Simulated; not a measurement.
# The F-CC-F chair bilayer (AA) between two gates, part 2 of 2

Aim: screening and gap of the neutral F-CC-F chair bilayer (AA) between oppositely charged gates.

Plane-wave DFT, PBE-D3(BJ), built-in PAW.

So far, gap on the k-mesh (eV): step 2 (relaxing the slab) 3.09; step 3 (gated layer, displacement field 0) 3.09; step 4 (gated layer, displacement field 0.543 V/nm) 3.01; step 5 (gated layer, displacement field 1.09 V/nm) 2.90; step 6 (gated layer, displacement field 2.17 V/nm) 2.65.

## 7. Gated layer, displacement field 4.34 V/nm

input.yaml

```yaml
crystal:
  lattice:
    - [2.5978512806, 0.0, 0.0]
    - [-1.2989256403, 2.2498052042, 0.0]
    - [0.0, 0.0, 48.1736483173]
  atoms:
    - { symbol: F, position: [0.6666666667, 0.3333333333, 0.4047856179] }
    - { symbol: C, position: [0.6666666667, 0.3333333333, 0.4332542993] }
    - { symbol: C, position: [0.3333333333, 0.6666666667, 0.443470642] }
    - { symbol: F, position: [0.3333333333, 0.6666666667, 0.4719329847] }
    - { symbol: F, position: [0.6666666667, 0.3333333333, 0.5280670153] }
    - { symbol: C, position: [0.6666666667, 0.3333333333, 0.556529358] }
    - { symbol: C, position: [0.3333333333, 0.6666666667, 0.5667457007] }
    - { symbol: F, position: [0.3333333333, 0.6666666667, 0.5952143821] }
  periodic: [true, true, false]
  symmetry: { detect: true }
kpoints:
  mp_grid: { grid: [36, 36, 1] }
  band_path:
    path: [[0, 0, 0], [0.5, 0, 0], [0.33333333, 0.33333333, 0], [0, 0, 0]]
    npoints: 16
hamiltonian:
  xc: pbe
  dispersion: d3bj
scf:
  occupations: { method: fermi_dirac, width: 0.02585 }
  convergence: { dr2_threshold: 1.0e-10 }
output:
  forces: true
  eigenvalues: true
  dos: { projected: true, e_range: [-3, 3], de: 0.01 }
  write_potential: true
  write_density: true
  volumetric_format: npy
  elf: true
external_charges:
  - { charge: 0, barrier: 10, axis: 3, height: 31.674, sigma: 0.25 }
  - { charge: -0.014027, axis: 3, height: 33.174, sigma: 0.5 }
  - { charge: 0, barrier: 10, axis: 3, height: 16.5, sigma: 0.25 }
  - { charge: 0.014027, axis: 3, height: 15.0, sigma: 0.5 }
```

Run with:

```bash
dft run input.yaml --threads 4 --pin off --max-ram 6144MiB --backend cpu --events-out ev --progress --plain --runs-dir out
```

Elapsed: 53 s, on 4 threads of Arm Neoverse V1, shared host; peak memory 1.1 GiB; 3.5 min of CPU time.

Running mean over a fixed 2.5 Å (it still follows the layers) of the planar mean; beyond a gate it holds the 10 eV model barrier. The electron's electrostatic potential energy less the Fermi level by z:

```
z (Å)  electron's electrostatic potential energy less the Fermi level (eV)
    4                                                                 13.6
    5                                                                 13.6
    6                                                                 13.6
    7                                                                 13.6
    8                                                                 13.6
    9                                                                 13.6
   10                                                                 13.6
   11                                                                 13.6
   12                                                                 13.6
   13                                                                 13.6
   14                                                                 13.6
   15                                                                 13.7
   16                                                                 11.1
   17                                                                 7.50
   18                                                                 3.87
   19                                                              -0.0916
   20                                                                -8.07
   21                                                                -11.0
   22                                                                -9.96
   23                                                               -0.704
   24                                                                 2.50
   25                                                                0.718
   26                                                                -7.60
   27                                                                -9.83
   28                                                                -8.37
   29                                                                0.799
   30                                                                 5.34
   31                                                                 9.90
   32                                                                 14.3
   33                                                                 18.0
   34                                                                 18.5
   35                                                                 18.5
   36                                                                 18.5
   37                                                                 18.5
   38                                                                 18.5
   39                                                                 18.5
   40                                                                 18.5
   41                                                                 18.5
   42                                                                 18.5
   43                                                                 18.5
   44                                                                 18.5
```

The gap, the smaller of path and mesh, is 2.119 eV.

## 8. The series together

This step: plane-wave DFT, PBE-D3(BJ), built-in PAW; response to a displacement field between two gates.

The potential behind each gate is read from every run and counted from the uncharged case.

Numbers from this step:

| Quantity | Value |
| --- | --- |
| electrostatic distance between the gates | 11.28 Å |
| geometric distance between the gates | 18.17 Å |

Electron's potential behind the upper gate less behind the lower, less the value without field. Table of step of the electron's potential energy between the gates by displacement field D/eps0:

```
displacement field D/eps0 (V/nm)  step of the electron's potential energy between the gates (eV)
                            0.00                                                               0
                            0.54                                                           0.613
                            1.09                                                            1.23
                            2.17                                                            2.45
                            4.34                                                            4.90
```

The smaller of the gaps on the path and on the k-mesh, counted as 0 under 0.03 eV. Table of gap by displacement field D/eps0:

```
displacement field D/eps0 (V/nm)  gap (eV)
                            0.00      3.09
                            0.54      3.01
                            1.09      2.90
                            2.17      2.65
                            4.34      2.12
```

By hand: 4.34 V/nm over the 18.17 Å between the sheets would give 7.89 V in vacuum; the run has 4.90 V, as over 11.28 Å.

## 9. A changed input

This step: plane-wave DFT, PBE-D3(BJ), built-in PAW.

An input spoilt on purpose, to show how the run answers: it repeats the earlier run at 0.543 V/nm with kpoints.mp_grid.kspacing to 0.3, and scf.max_iter set to 60.

input.yaml, the sections that differ from step 7:

```yaml
kpoints:
  mp_grid: { grid: [36, 36, 1], kspacing: 0.3 }
  band_path:
    path: [[0, 0, 0], [0.5, 0, 0], [0.33333333, 0.33333333, 0], [0, 0, 0]]
    npoints: 16
scf:
  occupations: { method: fermi_dirac, width: 0.02585 }
  convergence: { dr2_threshold: 1.0e-10 }
  max_iter: 60
output:
  forces: true
  eigenvalues: true
  write_potential: true
  write_density: true
  volumetric_format: npy
external_charges:
  - { charge: 0, barrier: 10, axis: 3, height: 31.674, sigma: 0.25 }
  - { charge: -0.001753, axis: 3, height: 33.174, sigma: 0.5 }
  - { charge: 0, barrier: 10, axis: 3, height: 16.5, sigma: 0.25 }
  - { charge: 0.001753, axis: 3, height: 15.0, sigma: 0.5 }
# crystal, hamiltonian: as in step 7
```

Elapsed: 0.03 s, on 4 threads; peak memory 0.07 GiB.

The input was rejected at the start.

The program's message: “Error: invalid value for `kpoints.mp_grid.kspacing`: mutually exclusive with `grid` — set one or the other”

The fault put into the input: a mesh and a spacing both set.

## 10. The same run with other settings

Another changed input: it repeats the earlier run at 0.543 V/nm with scf.initial_density.chi_scale to 0.3 and basis.ecutwfc to 250 eV.

Edit input.yaml of step 9 so:

```diff
@@ -17,3 +17,3 @@
 kpoints:
-  mp_grid: { grid: [36, 36, 1], kspacing: 0.3 }
+  mp_grid: { grid: [36, 36, 1] }
   band_path:
@@ -27,3 +27,3 @@
   convergence: { dr2_threshold: 1.0e-10 }
-  max_iter: 60
+  initial_density: { chi_scale: 0.3 }
 output:
@@ -39 +39,3 @@
   - { charge: 0.001753, axis: 3, height: 15.0, sigma: 0.5 }
+basis:
+  ecutwfc: "250 eV"
```

Wall time 92 s (4 threads); peak memory 0.63 GiB.

```
                                                                                quantity  this run  earlier run  difference
                                                                 gap along the path (eV)     3.065        3.011       0.054
                                                 smallest direct gap along the path (eV)     3.065        3.011       0.054
                                                                  gap on the k-mesh (eV)     3.065        3.011       0.054
potential beyond the upper barrier and gate, less the barrier, from the Fermi level (eV)     6.792        6.411        0.38
```

What moves beyond 0.01 in its unit (for the dipole 0.5 % and 5e-5 e·Å): potential beyond the upper barrier and gate, less the barrier, from the Fermi level (+0.38 eV), gap along the path (+0.0535 eV), smallest direct gap along the path (+0.0535 eV) and gap on the k-mesh (+0.0535 eV).

The change shows in the results, which are not taken further.

## 11. Outcome

| Property | Result |
| --- | --- |
| gap with uncharged gates | 3.09 eV |
| electrostatic distance between the gates | 11.3 Å |
| geometric distance between the gates | 18.2 Å |
| gap at 4.34 V/nm | 2.12 eV |

In words: The gap goes from 3.09 to 2.12 eV at 4.3 V/nm. The layers screen the field: the voltage is that of a vacuum gap 6.9 Å narrower than the real distance. The gates are charged sheets behind model barriers, not atoms. Gaps are the smaller of those on the path and on the mesh; band edges between these points would make them smaller still.

[Logs are printed without paths, hosts, clocks, repeated set-up lines and the standing remarks that a program may print on its own settings, such as how far it seeks lower states.]

[Hosts, paths, dates, database ids (printed as entryN), source tags and the programs' standing remarks are cut or masked in the printed files.]

[Maps of the electrostatic potential energy from the program leave out the sawtooth potential of an applied field or a dipole correction, so their vacuum need not be flat; planar profiles and work functions include it.]
